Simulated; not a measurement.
**Simulated STM of Ni(110) with every third atom of each close-packed row removed**

Aim: Tersoff-Hamann images and vacuum spectra of Ni(110) with every third atom of each close-packed row removed.

Method: plane-wave DFT, PBE-D3(BJ), built-in PAW, in the first sound run; inputs show where later runs differ.

This is a report of a sequence of runs, with most program output left out.

### Step 1. The starting structure

The cell holds 14 atoms: 14 Ni. Its edges and angles: a = 3.520 Å, b = 7.467 Å, c = 21.978 Å, α = 90.0°, β = 90.0°, γ = 90.0°. Vacuum lies along c.

### Step 2. Relaxing the slab

The structure is relaxed first, because levels and dipoles at a surface follow the positions of the outer atoms.

Contents of input.yaml:

```yaml
crystal:
  lattice:
    - [3.52, 0.0, 0.0]
    - [0.0, 7.4670476093, 0.0]
    - [0.0, 0.0, 21.9780317396]
  atoms:
    - { symbol: Ni, position: [0.0, 0.0, 0.3867498282], spin: 0.7 }
    - { symbol: Ni, position: [0.0, 0.33333333, 0.3867498282], spin: 0.7 }
    - { symbol: Ni, position: [0.0, 0.66666667, 0.3867498282], spin: 0.7 }
    - { symbol: Ni, position: [0.5, 0.16666667, 0.4433749141], spin: 0.7 }
    - { symbol: Ni, position: [0.5, 0.5, 0.4433749141], spin: 0.7 }
    - { symbol: Ni, position: [0.5, 0.83333333, 0.4433749141], spin: 0.7 }
    - { symbol: Ni, position: [0.0, 0.0, 0.5], spin: 0.7 }
    - { symbol: Ni, position: [0.0, 0.33333333, 0.5], spin: 0.7 }
    - { symbol: Ni, position: [0.0, 0.66666667, 0.5], spin: 0.7 }
    - { symbol: Ni, position: [0.5, 0.16666667, 0.5566250859], spin: 0.7 }
    - { symbol: Ni, position: [0.5, 0.5, 0.5566250859], spin: 0.7 }
    - { symbol: Ni, position: [0.5, 0.83333333, 0.5566250859], spin: 0.7 }
    - { symbol: Ni, position: [0.0, 0.0, 0.6132501718], spin: 0.7 }
    - { symbol: Ni, position: [0.0, 0.33333333, 0.6132501718], spin: 0.7 }
magnetization:
  spin_polarized: true
kpoints:
  mp_grid: { grid: [8, 4, 1] }
hamiltonian:
  xc: pbe
  dispersion: d3bj
scf:
  occupations: { method: fermi_dirac, width: 0.1 }
  convergence: { dr2_threshold: 1.0e-08 }
efield:
  axis: 3
  dipole_correction: true
  ramp_position: 0.97
  ramp_width: 0.06
relax:
  f_tol: 0.015
  max_steps: 90
  constraints: [{ sites: [0, 1, 2, 3, 4, 5] }]
output:
  write_potential: true
  write_density: true
  volumetric_format: npy
```

The run is started by

```sh
> dft run input.yaml --threads 4 --pin off --max-ram 12288MiB --backend cpu --events-out ev --progress --plain --runs-dir out
```

It took 11 min on 4 threads of Arm Neoverse V2, shared host; peak memory 2.9 GiB; 42 min of CPU time.

Relaxation path:

```csv
step,energy less that of the first step (eV),largest force component (eV/Å)
1,0.0000,0.9114
2,-0.1119,0.5528
3,-0.1710,0.1115
4,-0.1726,0.0244
5,-0.1728,0.0026
```

The run keeps the 4 symmetry operations that it works with, so distortions that break them were not tested.

The atoms that moved most (Å):

```csv
atom,dx,dy,dz,length
Ni13,0.000,0.018,-0.184,0.185
Ni14,0.000,-0.018,-0.184,0.185
Ni8,0.000,0.012,-0.055,0.056
Ni7,0.000,-0.012,-0.055,0.056
Ni11,0.000,0.012,-0.029,0.032
Ni12,0.000,-0.012,-0.029,0.032
Ni9,0.000,0.000,0.012,0.012
Ni10,0.000,0.000,-0.010,0.010
```

Final coordinates:

```cif
data_structure
_symmetry_space_group_name_H-M 'P 1'
_symmetry_Int_Tables_number 1
_cell_length_a 3.5200
_cell_length_b 7.4670
_cell_length_c 21.9780
_cell_angle_alpha 90.000
_cell_angle_beta 90.000
_cell_angle_gamma 90.000
_cell_volume 577.67
loop_
_atom_site_label
_atom_site_type_symbol
_atom_site_fract_x
_atom_site_fract_y
_atom_site_fract_z
_atom_site_occupancy
Ni1 Ni 0.00000 0.00000 0.38675 1
Ni2 Ni 0.00000 0.33333 0.38675 1
Ni3 Ni 0.00000 0.66667 0.38675 1
Ni4 Ni 0.50000 0.16667 0.44337 1
Ni5 Ni 0.50000 0.50000 0.44337 1
Ni6 Ni 0.50000 0.83333 0.44337 1
Ni7 Ni 0.00000 0.99836 0.49750 1
Ni8 Ni 0.00000 0.33497 0.49750 1
Ni9 Ni 0.00000 0.66667 0.50054 1
Ni10 Ni 0.50000 0.16667 0.55615 1
Ni11 Ni 0.50000 0.50155 0.55529 1
Ni12 Ni 0.50000 0.83179 0.55529 1
Ni13 Ni 0.00000 0.00245 0.60488 1
Ni14 Ni 0.00000 0.33089 0.60488 1
```

This step gave:

```
energy at zero smearing        : -81752.0855 eV
total moment                   : 10.06 μB
work function, upper face      : 4.455 eV
work function, lower face      : 4.488 eV
dipole along the normal        : 0.004797 e·Å
step between the vacuum levels : -0.03302 eV
```

Site moment by atom:

```csv
atom,site moment (μB)
Ni1,0.792
Ni2,0.792
Ni3,0.813
Ni4,0.700
Ni5,0.702
Ni6,0.702
Ni7,0.727
Ni8,0.727
Ni9,0.705
Ni10,0.674
Ni11,0.732
Ni12,0.732
Ni13,0.831
Ni14,0.831
```

The relaxation took 5 steps and lowered the energy by 0.17 eV; the largest force on the free atoms ends at 0.0026 eV/Å.

The work function of the upper face is 4.46 eV.

### Step 3. Images and spectra

This step: plane-wave DFT, PBE-D3(BJ), built-in PAW; Tersoff-Hamann images.

In the Tersoff-Hamann model the current follows the density of the states between the Fermi level and the bias, at the tip's place. That density is a faint tail, so the mesh is dense, empty bands are added and converged tightly, and narrow windows give the spectrum.

Contents of input.yaml:

```yaml
crystal:
  lattice:
    - [3.52, 0.0, 0.0]
    - [0.0, 7.4670476093, 0.0]
    - [0.0, 0.0, 21.9780317396]
  atoms:
    - { symbol: Ni, position: [0.0, 1.7e-09, 0.3867498282], spin: 0.7 }
    - { symbol: Ni, position: [0.0, 0.3333333317, 0.3867498282], spin: 0.7 }
    - { symbol: Ni, position: [0.0, 0.6666666667, 0.3867498282], spin: 0.7 }
    - { symbol: Ni, position: [0.5, 0.1666666667, 0.4433749141], spin: 0.7 }
    - { symbol: Ni, position: [0.5, 0.5000000017, 0.4433749141], spin: 0.7 }
    - { symbol: Ni, position: [0.5, 0.8333333317, 0.4433749141], spin: 0.7 }
    - { symbol: Ni, position: [0.0, -0.0016370614, 0.4974990542], spin: 0.7 }
    - { symbol: Ni, position: [0.0, 0.3349703948, 0.4974990542], spin: 0.7 }
    - { symbol: Ni, position: [0.0, 0.6666666667, 0.5005356756], spin: 0.7 }
    - { symbol: Ni, position: [0.5, 0.1666666667, 0.5561528876], spin: 0.7 }
    - { symbol: Ni, position: [0.5, 0.5015453676, 0.5552853696], spin: 0.7 }
    - { symbol: Ni, position: [0.5, 0.8317879657, 0.5552853696], spin: 0.7 }
    - { symbol: Ni, position: [0.0, 0.0024470241, 0.6048822674], spin: 0.7 }
    - { symbol: Ni, position: [0.0, 0.3308863092, 0.6048822674], spin: 0.7 }
magnetization:
  spin_polarized: true
kpoints:
  mp_grid: { grid: [18, 8, 1] }
hamiltonian:
  xc: pbe
  dispersion: d3bj
scf:
  occupations: { method: fermi_dirac, width: 0.05 }
  convergence: { dr2_threshold: 1.0e-09 }
  n_extra_bands: 28
efield:
  axis: 3
  dipole_correction: true
  ramp_position: 0.97
  ramp_width: 0.06
output:
  band_densities:
    - { e_range: [-0.3, 0] }
    - { e_range: [-1.0, 0] }
    - { e_range: [-2.0, 0] }
    - { e_range: [0, 0.3] }
    - { e_range: [0, 1.0] }
    - { e_range: [0, 2.0] }
    - { e_range: [-2.0, -1.8] }
    - { e_range: [-1.8, -1.6] }
    - { e_range: [-1.6, -1.4] }
    - { e_range: [-1.4, -1.2] }
    - { e_range: [-1.2, -1.0] }
    - { e_range: [-1.0, -0.8] }
    - { e_range: [-0.8, -0.6] }
    - { e_range: [-0.6, -0.4] }
    - { e_range: [-0.4, -0.2] }
    - { e_range: [-0.2, 0.0] }
    - { e_range: [0.0, 0.2] }
    - { e_range: [0.2, 0.4] }
    - { e_range: [0.4, 0.6] }
    - { e_range: [0.6, 0.8] }
    - { e_range: [0.8, 1.0] }
    - { e_range: [1.0, 1.2] }
    - { e_range: [1.2, 1.4] }
    - { e_range: [1.4, 1.6] }
    - { e_range: [1.6, 1.8] }
    - { e_range: [1.8, 2.0] }
  band_residual_tolerance: 0.0001
  dos: { projected: true, e_range: [-5, 4] }
  write_potential: true
  write_density: true
  volumetric_format: npy
```

Wall time 14 min (4 threads); peak memory 8.4 GiB; 53 min of CPU time.

This step gave:

```yaml
energy_at_zero_smearing: -81752.0889 eV
work_function_upper_face: 4.463 eV
dipole_along_the_normal: 0.002433 e·Å
decay_constant_at_minus_0p3_v: 1.155 Å⁻¹
decay_constant_at_minus_1_v: 1.173 Å⁻¹
decay_constant_at_minus_2_v: 1.203 Å⁻¹
decay_constant_at_plus_0p3_v: 1.102 Å⁻¹
decay_constant_at_plus_1_v: 1.091 Å⁻¹
decay_constant_at_plus_2_v: 0.9163 Å⁻¹
```

Tip height over the top atom over a1 and a2. Constant current at the density 7.051e-05 e/Å^3, sample bias +0.3 V, tip polarisation 0.4 along the up spin.

Ten even steps from '0' (2.56 Å) to '9' (3.20 Å):
```
999998887777777778889999
888888777766666777788888
777777666665556666677777
666665555444444455556666
444444433333333333444444
333222222211111222222233
111111100000000000111111
000000000000000000000000
000000000000000000000000
111111111111111111111111
333333322222222222333333
555554444433333444445555
666666655555555555666666
888777776666666667777788
998888877776667777888889
999998888777777788889999
999999888777777788899999
999999888777777788899999
999999888777777788899999
999998887777777778889999
999998887777777778889999
999998887777777778889999
999999888777777788899999
999999888777777788899999
999999888777777788899999
```
Columns: a1 from 0 to 0.958; rows upwards: a2 from 0 to 0.96.

Tip height over the top atom over a1 and a2. Constant current at the density 2.202e-04 e/Å^3, sample bias -1 V, tip polarisation 0.4 along the up spin.

Ten even steps from '0' (2.40 Å) to '9' (3.25 Å):
```
998888887777777778888889
888887777666666677778888
777776666655555666667777
666655555444444455555666
444444433333333333444444
333322222221112222222333
111111110000000001111111
000000000000000000000000
000000000000000000000000
222111111111111111111122
333333322222222222333333
555554444433333444445555
666666555555455555566666
777777766666666666777777
888888777766666777788888
999988887777777778888999
999999888877777888899999
999999988888788888999999
999999988888888888999999
999999988888888888999999
999999988888888888999999
999999988888888888999999
999999988888888888999999
999999888887778888899999
999998888877777888889999
```
Columns: a1 from 0 to 0.958; rows upwards: a2 from 0 to 0.96.

Tip height over the top atom over a1 and a2. Constant current at the density 3.109e-04 e/Å^3, sample bias -2 V, tip polarisation 0.4 along the up spin.

Ten even steps from '0' (2.49 Å) to '9' (3.25 Å):
```
888888777766666777788888
777777766666666666777777
666666655555555555666666
555555544444444444555555
444433333332223333333444
222222221111111112222222
111110000000000000001111
000000000000000000000000
000000000000000000000000
111111111100000111111111
333322222222222222222333
444444433333333333444444
666555555444444455555566
777766666555555566666777
888777776666666667777788
888888877777777777888888
999988888777777788888999
999999888877777888899999
999999988887778888999999
999999988887778888999999
999999988887778888999999
999999988887778888999999
999999888877777888899999
999999888777777788899999
999988887777777778888999
```
Columns: a1 from 0 to 0.958; rows upwards: a2 from 0 to 0.96.

Tip height over the top atom over a1 and a2. Constant current at the density 8.711e-06 e/Å^3, sample bias -2 V, tip polarisation 0.4 along the up spin.

Values in Å, 12 rows by 16 columns, each cell a mean:
```
4.55 4.55 4.54 4.54 4.53 4.52 4.51 4.51 4.51 4.51 4.52 4.52 4.53 4.54 4.55 4.55
4.43 4.43 4.42 4.42 4.41 4.40 4.40 4.39 4.39 4.39 4.40 4.40 4.41 4.42 4.43 4.43
4.29 4.29 4.28 4.28 4.27 4.27 4.26 4.26 4.26 4.26 4.26 4.27 4.27 4.28 4.28 4.29
4.19 4.19 4.19 4.19 4.18 4.18 4.17 4.17 4.17 4.17 4.18 4.18 4.18 4.19 4.19 4.19
4.23 4.23 4.22 4.22 4.21 4.21 4.21 4.20 4.20 4.20 4.21 4.21 4.22 4.22 4.23 4.23
4.36 4.35 4.35 4.35 4.34 4.33 4.33 4.32 4.32 4.32 4.33 4.33 4.34 4.35 4.35 4.36
4.49 4.49 4.49 4.48 4.47 4.46 4.46 4.45 4.45 4.45 4.46 4.47 4.47 4.48 4.49 4.49
4.59 4.59 4.59 4.58 4.57 4.57 4.56 4.55 4.55 4.55 4.56 4.57 4.58 4.58 4.59 4.59
4.66 4.66 4.65 4.64 4.63 4.63 4.62 4.61 4.61 4.61 4.62 4.63 4.64 4.65 4.65 4.66
4.69 4.68 4.68 4.67 4.66 4.65 4.64 4.64 4.64 4.64 4.65 4.65 4.66 4.67 4.68 4.68
4.68 4.68 4.67 4.66 4.65 4.64 4.64 4.63 4.63 4.63 4.64 4.65 4.66 4.66 4.67 4.68
4.63 4.63 4.63 4.62 4.61 4.60 4.59 4.59 4.59 4.59 4.60 4.60 4.61 4.62 4.63 4.63
```
Columns: a1 from 0 to 0.958; rows upwards: a2 from 0 to 0.96.

Density over a1 and a2. Constant height 4.5 Å over the top atom, sample bias -2 V.

Values in units of 1e-5 e/Å³, 12 rows by 16 columns, each cell a mean:
```
0.9 0.9 0.9 0.9 0.8 0.8 0.8 0.8 0.8 0.8 0.8 0.8 0.9 0.9 0.9 0.9
0.7 0.7 0.7 0.7 0.6 0.6 0.6 0.6 0.6 0.6 0.6 0.6 0.6 0.7 0.7 0.7
0.5 0.5 0.5 0.5 0.5 0.5 0.5 0.5 0.5 0.5 0.5 0.5 0.5 0.5 0.5 0.5
0.4 0.4 0.4 0.4 0.4 0.4 0.4 0.4 0.4 0.4 0.4 0.4 0.4 0.4 0.4 0.4
0.4 0.4 0.4 0.4 0.4 0.4 0.4 0.4 0.4 0.4 0.4 0.4 0.4 0.4 0.4 0.4
0.6 0.6 0.6 0.6 0.6 0.5 0.5 0.5 0.5 0.5 0.5 0.5 0.6 0.6 0.6 0.6
0.8 0.8 0.8 0.8 0.7 0.7 0.7 0.7 0.7 0.7 0.7 0.7 0.7 0.8 0.8 0.8
1.0 1.0 1.0 1.0 0.9 0.9 0.9 0.9 0.9 0.9 0.9 0.9 0.9 1.0 1.0 1.0
1.1 1.1 1.1 1.1 1.1 1.1 1.0 1.0 1.0 1.0 1.0 1.1 1.1 1.1 1.1 1.1
1.2 1.2 1.2 1.2 1.1 1.1 1.1 1.1 1.1 1.1 1.1 1.1 1.2 1.2 1.2 1.2
1.2 1.2 1.2 1.2 1.1 1.1 1.1 1.1 1.1 1.1 1.1 1.1 1.1 1.2 1.2 1.2
1.1 1.1 1.1 1.0 1.0 1.0 1.0 1.0 1.0 1.0 1.0 1.0 1.0 1.1 1.1 1.1
```
Columns: a1 from 0 to 0.958; rows upwards: a2 from 0 to 0.96.

The local density of states 4 A over the top atom by energy, zero at the Fermi level; values in e/(Å³ eV):

```csv
energy (eV),mean over the cell,over Ni (atom 13)
-1.90,2.0e-6,2.3e-6
-1.70,4.5e-6,5.8e-6
-1.50,5.6e-6,7.5e-6
-1.30,8.5e-6,1.1e-5
-1.10,9.2e-6,1.2e-5
-0.90,1.1e-5,1.5e-5
-0.70,1.1e-5,1.5e-5
-0.50,2.5e-5,3.3e-5
-0.30,3.6e-5,5.0e-5
-0.10,2.0e-5,2.9e-5
0.10,1.7e-5,2.2e-5
0.30,5.1e-5,7.2e-5
0.50,4.4e-5,6.1e-5
0.70,2.8e-5,3.8e-5
0.90,2.1e-5,2.7e-5
1.10,2.4e-5,3.4e-5
1.30,3.1e-5,4.5e-5
1.50,5.7e-5,7.7e-5
1.70,1.7e-4,2.2e-4
1.90,2.6e-4,3.4e-4
```

Table of spin polarisation of the vacuum states at 4 A by energy, zero at the Fermi level:

```csv
energy (eV),mean over the cell,over Ni (atom 13)
-1.90,0.283,0.326
-1.70,0.429,0.432
-1.50,0.532,0.627
-1.30,0.326,0.428
-1.10,0.250,0.371
-0.90,0.138,0.223
-0.70,-0.119,0.0322
-0.50,0.235,0.260
-0.30,0.337,0.364
-0.10,0.184,0.199
0.10,0.341,0.332
0.30,-0.673,-0.684
0.50,-0.497,-0.560
0.70,-0.320,-0.302
0.90,-0.437,-0.478
1.10,0.323,0.390
1.30,0.0178,0.0275
1.50,0.492,0.478
1.70,0.570,0.532
1.90,0.128,0.164
```

States from 0 to 0.3 eV. Table of planar mean of the window's density by height over the top atom:

```csv
height over the top atom (Å),planar mean of the window's density (e/Å³)
1.50,0.00170
1.75,0.00103
2.00,6.1e-4
2.25,3.7e-4
2.50,2.2e-4
2.75,1.3e-4
3.00,7.5e-5
3.25,4.4e-5
3.50,2.5e-5
3.75,1.5e-5
4.00,8.4e-6
4.25,4.9e-6
4.50,2.8e-6
4.75,1.6e-6
5.00,9.1e-7
5.25,5.2e-7
5.50,3.0e-7
5.75,1.7e-7
6.00,9.8e-8
6.25,5.7e-8
6.50,3.3e-8
6.75,1.9e-8
7.00,1.1e-8
```

Projected DOS per atom over height of the atomic layer and energy from the Fermi level. Layers: Ni3 Ni3 Ni3 Ni3 Ni2 from below.

Ten even steps from '_' (0.11 states/eV) to '@' (4.07 states/eV), each cell a mean:
```
__________
__________
__________
__________
__________
__________
__________
__________
........::
++==--====
++----==++
@@####%%@@
@@++++##@@
%%++******
**++==****
++++++++++
==++====++
::====----
..--==--::
__::==::..
__..::..__
__________
```
Columns: height of the atomic layer (Å) from 8.5 to 13.3 (not evenly spaced); rows upwards: energy from the Fermi level (eV) from -4.97 to 3.92.

Spin density in the cb plane at fractional x = 0.000, with atoms of Ni within 0.2 Å of it.

Ten even steps from '0' (0.0 e/Å³) to '9' (2.5 e/Å³), each cell a mean:
```
00000000000000001520000341000143000000000000
00000000000000000000000000000000000000000000
00000000000000000000000000000000000000000000
00000000000000000000000000000000000000000000
00000000000000000000000000000000000000000000
00000000000000001420000141000000000000000000
00000000000000003950000384000000000000000000
00000000000000000310000121000000000000000000
00000000000000000000000000000000000000000000
00000000000000000000000000000000000000000000
00000000000000000000000000000000000000000000
00000000000000000100000000000010000000000000
00000000000000002730000462000164000000000000
00000000000000002830000472000275100000000000
00000000000000000100000010000011000000000000
00000000000000000000000000000000000000000000
00000000000000000000000000000000000000000000
00000000000000000000000000000000000000000000
00000000000000000210000010000022000000000000
00000000000000002940000583000296100000000000
```
Columns run along c (16.0 Å, from fractional 0.10 to 0.83 of the cell), rows up along b (7.5 Å). Atoms in or near the plane, at fractional coordinates: Ni at (0.39, 0.00), Ni at (0.39, 0.33), Ni at (0.39, 0.67), Ni at (0.50, 0.00), Ni at (0.50, 0.33), Ni at (0.50, 0.67), Ni at (0.60, 0.00), Ni at (0.60, 0.33).

Band density in the cb plane at fractional x = 0.000, with atoms of Ni within 0.2 Å of it.

Ten steps, logarithmic in the rise over the least value, from '0' (0.0 Å⁻³) to '9' (1.9 Å⁻³), each cell a mean:
```
00000000000000126873002675101577410000000000
00000000000000012331001332000134210000000000
00000000000000000110000000000011100000000000
00000000000000000000000000000000000000000000
00000000000000012321001232100000000000000000
00000000000000126763002575200000000000000000
00000000000000137984002787300000000000000000
00000000000000125663002565200000000000000000
00000000000000012221000121000000000000000000
00000000000000000000000000000000000000000000
00000000000000001110000010000012100000000000
00000000000000013442001343100244210000000000
00000000000000136973002675101588410000000000
00000000000000137983002685101698410000000000
00000000000000024542001443101454210000000000
00000000000000001110000111000111000000000000
00000000000000000000000000000000000000000000
00000000000000011211000111000121100000000000
00000000000000124652001453101465310000000000
00000000000000137984102785102698410000000000
```
Columns run along c (16.0 Å, from fractional 0.10 to 0.83 of the cell), rows up along b (7.5 Å). Atoms in or near the plane, at fractional coordinates: Ni at (0.39, 0.00), Ni at (0.39, 0.33), Ni at (0.39, 0.67), Ni at (0.50, 0.00), Ni at (0.50, 0.33), Ni at (0.50, 0.67), Ni at (0.60, 0.00), Ni at (0.60, 0.33).

Band density in the cb plane at fractional x = 0.000, with atoms of Ni within 0.2 Å of it.

Values in units of 1e0 Å⁻³, 11 rows by 16 columns, each cell a mean:
```
0.0 0.0 0.0 0.0 0.0 0.2 1.9 0.1 1.1 0.5 0.4 1.5 0.0 0.0 0.0 0.0
0.0 0.0 0.0 0.0 0.0 0.0 0.1 0.0 0.0 0.0 0.0 0.1 0.0 0.0 0.0 0.0
0.0 0.0 0.0 0.0 0.0 0.1 0.5 0.0 0.3 0.2 0.0 0.0 0.0 0.0 0.0 0.0
0.0 0.0 0.0 0.0 0.0 0.3 4.4 0.1 2.4 1.3 0.0 0.0 0.0 0.0 0.0 0.0
0.0 0.0 0.0 0.0 0.0 0.1 0.6 0.0 0.4 0.2 0.0 0.0 0.0 0.0 0.0 0.0
0.0 0.0 0.0 0.0 0.0 0.0 0.1 0.0 0.0 0.0 0.0 0.1 0.0 0.0 0.0 0.0
0.0 0.0 0.0 0.0 0.0 0.2 1.7 0.1 1.0 0.4 0.4 1.3 0.0 0.0 0.0 0.0
0.0 0.0 0.0 0.0 0.0 0.3 3.9 0.1 2.1 0.7 0.9 3.2 0.1 0.0 0.0 0.0
0.0 0.0 0.0 0.0 0.0 0.1 0.2 0.0 0.1 0.1 0.1 0.2 0.0 0.0 0.0 0.0
0.0 0.0 0.0 0.0 0.0 0.1 0.1 0.0 0.1 0.1 0.1 0.1 0.0 0.0 0.0 0.0
0.0 0.0 0.0 0.0 0.0 0.3 3.7 0.1 2.0 0.7 0.9 3.0 0.1 0.0 0.0 0.0
```
Columns run along c (16.0 Å, from fractional 0.10 to 0.83 of the cell), rows up along b (7.5 Å). Atoms in or near the plane, at fractional coordinates: Ni at (0.39, 0.00), Ni at (0.39, 0.33), Ni at (0.39, 0.67), Ni at (0.50, 0.00), Ni at (0.50, 0.33), Ni at (0.50, 0.67), Ni at (0.60, 0.00), Ni at (0.60, 0.33).

By hand: a state at energy E under a flat barrier decays with κ = 0.512 √(barrier in eV) Å⁻¹. For the window at +0.3 V the mean barrier is 4.46 − (+0.15) = 4.31 eV, so κ = 1.06 Å⁻¹ for states at the zone centre; the fit gives 1.10 Å⁻¹. It is larger, as for states with momentum along the surface, which decay faster.

Over the biases and setpoints the corrugation runs from 0.40 to 0.92 Å.

[end of part 1 of 3]

[Logs are printed without paths, hosts, clocks, repeated set-up lines and the standing remarks that a program may print on its own settings, such as how far it seeks lower states.]

[Hosts, paths, dates, database ids (printed as entryN), source tags and the programs' standing remarks are cut or masked in the printed files.]
